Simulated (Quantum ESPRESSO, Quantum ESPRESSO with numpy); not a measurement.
# Strain and the band edges of MgH2 (invented, CdI2 type), part 3 of 3

What does a small strain do to the gap and valleys of MgH2 (invented, CdI2 type)? The cell was relaxed beforehand at this level; its volume lies 23.4 % under that of the starting entry.

Quantum ESPRESSO 7.5; DFT LDA, scalar-relativistic, plane waves, GBRV ultrasoft pseudopotentials.

So far. Step 2 (Ground state): At this level the gap is 3.65 eV on the k-mesh of the self-consistent run, which can miss the band edges. Step 3 (Effective masses): The refined gap is 3.488 eV, 165 meV under the value on the ground-state mesh, which misses an extremum.

## (15) Strained cell: along z, -1 %

Contents of bands.in:

```
&CONTROL
  verbosity = 'high'
  calculation   = 'bands'
  prefix        = 'x'
  outdir        = './tmp'
  pseudo_dir    = './pseudo'
/
&SYSTEM
  nbnd = 12
  ibrav       = 0
  nat         = 3
  ntyp        = 2
  ecutwfc     = 45.0
  ecutrho     = 270.0
  occupations = 'fixed'
/
&ELECTRONS
  diago_full_acc = .true.
  diago_thr_init = 1.0d-9
  conv_thr         = 1.0d-10
  mixing_beta      = 0.7
  electron_maxstep = 100
/
ATOMIC_SPECIES
 Mg     24.3050  Mg.upf
 H       1.0080  H.upf
CELL_PARAMETERS angstrom
     2.967122935    0.000000000    0.000000000
    -1.483561467    2.569603838    0.000000000
     0.000000000    0.000000000    4.141724521
ATOMIC_POSITIONS crystal
 Mg     0.000000000   0.000000000   0.000000000
 H      0.333333333   0.666666667   0.225628126
 H      0.666666667   0.333333333   0.774371874
K_POINTS crystal
 10
  -0.446057312  0.446057312  0.386753059 1
   0.000000000 -0.446057312  0.386753059 1
  -0.446057312  0.000000000 -0.386753059 1
   0.333333333  0.333333333  0.000000000 1
  -0.369112957  0.184922847  0.000012664 1
  -0.184190111 -0.184922847  0.000012664 1
  -0.369112957  0.184190111 -0.000012664 1
  -0.184190111  0.369112957 -0.000012664 1
  -0.184922847 -0.184190111 -0.000012664 1
   0.184922847 -0.369112957 -0.000012664 1
```

On the command line:

```
$ OMP_NUM_THREADS=1 mpirun -n 4 pw.x -nk 4 -in bands.in > bands.out
```

What it wrote:

```text
[banner, memory and clock lines left out]
Program PWSCF v.7.5

     Atomic positions and unit cell read from directory:
     ./tmp/x.save/

     Message from routine setup:
     using ibrav=0 with symmetry is DISCOURAGED, use correct ibrav instead

     G-vector sticks info

     bravais-lattice index     =            0
     lattice parameter (alat)  =       5.6070  a.u.
     unit-cell volume          =     213.0981 (a.u.)^3
     number of atoms/cell      =            3
     number of atomic types    =            2
     number of electrons       =        12.00
[...]
13.0583  13.3111  14.8925  16.4527

          k =-0.4461-0.2575-0.2771 (  1080 PWs)   bands (ev):

   -71.6368 -39.1046 -39.0904 -39.0597  -1.1539   0.4004   4.9154   6.6826
    13.0583  13.3111  14.8925  16.4527

          k = 0.3333 0.5774 0.0000 (  1104 PWs)   bands (ev):

   -71.6358 -39.0886 -39.0880 -39.0880  -0.0818  -0.0818   5.4908   9.1231
     9.1231  12.0332  13.7199  13.7199

     [... levels at further points cut ...]
          k = 0.1849-0.3194-0.0000 (  1080 PWs)   bands (ev):

   -71.6383 -39.0921 -39.0853 -39.0603  -3.3207   1.4799   7.9987   8.0119
     9.7206  13.2532  15.2407  18.2085

     XML data file, pseudopotentials, collected wavefunctions
```

It took 2 s on 4 MPI ranks of Intel Xeon Platinum 8488C (Sapphire Rapids), shared host; peak memory 0.16 GiB.

From the highest filled level of the list; bands 1 to 6 are filled. Levels at the listed points:

```tsv
k1	k2	k3	band 4 (eV)	band 5 (eV)	band 6 (eV)	band 7 (eV)	band 8 (eV)	band 9 (eV)
-0.4461	0.4461	0.3868	-40.54	-2.634	-1.079	3.436	5.203	11.58
0	-0.4461	0.3868	-40.54	-2.634	-1.079	3.436	5.203	11.58
-0.4461	0	-0.3868	-40.54	-2.634	-1.079	3.436	5.203	11.58
0.3333	0.3333	0	-40.57	-1.562	-1.562	4.011	7.643	7.643
-0.3691	0.1849	0	-40.54	-4.801	0	6.519	6.532	8.241
-0.1842	-0.1849	0	-40.54	-4.801	0	6.519	6.532	8.241
-0.3691	0.1842	0	-40.54	-4.801	0	6.519	6.532	8.241
-0.1842	0.3691	0	-40.54	-4.801	0	6.519	6.532	8.241
-0.1849	-0.1842	0	-40.54	-4.801	0	6.519	6.532	8.241
0.1849	-0.3691	0	-40.54	-4.801	0	6.519	6.532	8.241
```

## (16) Deformation potentials

Levels of different cells share no zero. Differences between bands need none; single edges are taken against the potential at the nuclei and a deep semicore band.

This step: DFT LDA, scalar-relativistic, plane waves, GBRV ultrasoft pseudopotentials (Quantum ESPRESSO with numpy post-processing).

This step gave:

```
modulus for uniform scaling (Voigt)     : 36.1 GPa
conduction volume potential             : 1.341 eV, from the deepest semicore band
valence volume potential                : 1.506 eV, from the deepest semicore band
longitudinal constants                  : 121.6, 121.6, 17.2 GPa, along x, y and z of the run's Cartesian frame, ions relaxed
effective acoustic potentials           : 2.99, 3.74 eV, electrons and holes, as the scattering model takes them: the volume part, with a shear part where a uniaxial potential or b and d were obtained; below cubic symmetry the r.m.s. over the strain directions that were run, each counted once
bulk modulus                            : 14.5 GPa
volume deformation potential of the gap : -0.165 eV, dE_gap/dlnV
pressure coefficient of the gap         : -261.2 meV/GPa
```

Central differences at +-0.01; hydro per unit volume strain; mean over a degenerate set; potential at the nuclei: smooth potential under a Gaussian of 0.2 Å, mean over atoms; neither reference gives absolute potentials. Deformation, by row:

```tsv
strain	band	point	kx (Å⁻¹)	ky (Å⁻¹)	kz (Å⁻¹)	dE/d(strain), from the electrostatic potential at the nuclei (eV)	the same from the deepest semicore band (eV)	lowest branch less the mean (eV)	highest branch less the mean (eV)
hydro	conduction	(0,0.45,-0.39)	-0.945	0.545	0.581	0.086	1.341	-	-
hydro	conduction	K	-1.412	0	0	-2.589	-1.334	-	-
hydro	valence	Γ-K 0.55	-0.782	0.001	0	0.251	1.506	-	-
xx	conduction	(0,0.45,-0.39)	-0.945	0.545	0.581	-3.303	-1.464	-	-
xx	conduction	(0,0.45,-0.39)	0	-1.091	0.581	4.483	6.322	-	-
xx	conduction	K	-1.412	0	0	-5.953	-4.114	-	-
xx	valence	Γ-K 0.55	-0.782	0.001	0	1.041	2.88	-	-
xx	valence	Γ-K 0.55	-0.39	-0.677	0	2.678	4.517	-	-
xx	valence	Γ-K 0.55	-0.392	-0.676	0	2.666	4.505	-	-
zz	conduction	(0,0.45,-0.39)	-0.945	0.545	0.581	1.675	1.762	-	-
zz	conduction	K	-1.412	0	0	4.141	4.228	-	-
zz	valence	Γ-K 0.55	-0.782	0.001	0	-3.497	-3.41	-	-
```

One per cent more volume, by uniform scaling, moves the gap of 3.49 eV by -2 meV.

## (17) Summary of results

```
modulus for uniform scaling (Voigt)     : 36.1 GPa
conduction volume potential             : 1.341 eV, from the deepest semicore band
valence volume potential                : 1.506 eV, from the deepest semicore band
longitudinal constants                  : 121.6, 121.6, 17.2 GPa, along x, y and z of the run's Cartesian frame, ions relaxed
effective acoustic potentials           : 2.99, 3.74 eV, electrons and holes, as the scattering model takes them: the volume part, with a shear part where a uniaxial potential or b and d were obtained; below cubic symmetry the r.m.s. over the strain directions that were run, each counted once
bulk modulus                            : 14.5 GPa
volume deformation potential of the gap : -0.165 eV, dE_gap/dlnV
pressure coefficient of the gap         : -261.2 meV/GPa
```

The gap changes by -0.17 eV per unit of uniform volume strain, and by -261 meV per GPa of hydrostatic pressure. The gap hardly moves with uniform scaling of the cell. Pressure strains the axes unevenly, the soft one most, so the pressure coefficient follows from the strain along each axis and is not the volume potential over the bulk modulus. Differences between bands need no reference. Shifts of a single edge depend on the reference, and neither one used here is absolute. The structure was built on a prototype and is not known to exist; its stability against other structures was not tested. Below cubic symmetry pressure strains the axes unequally, so the pressure coefficient is built from the potentials along the axes and differs from −a/B.

[Launcher and loader lines and one remark on files are left out of these logs.]

[Logs are printed without paths, hosts, clocks, repeated set-up lines and the standing remarks that a program may print on its own settings, such as how far it seeks lower states.]

[Hosts, paths, dates, database ids (printed as entryN), source tags and the programs' standing remarks are cut or masked in the printed files.]
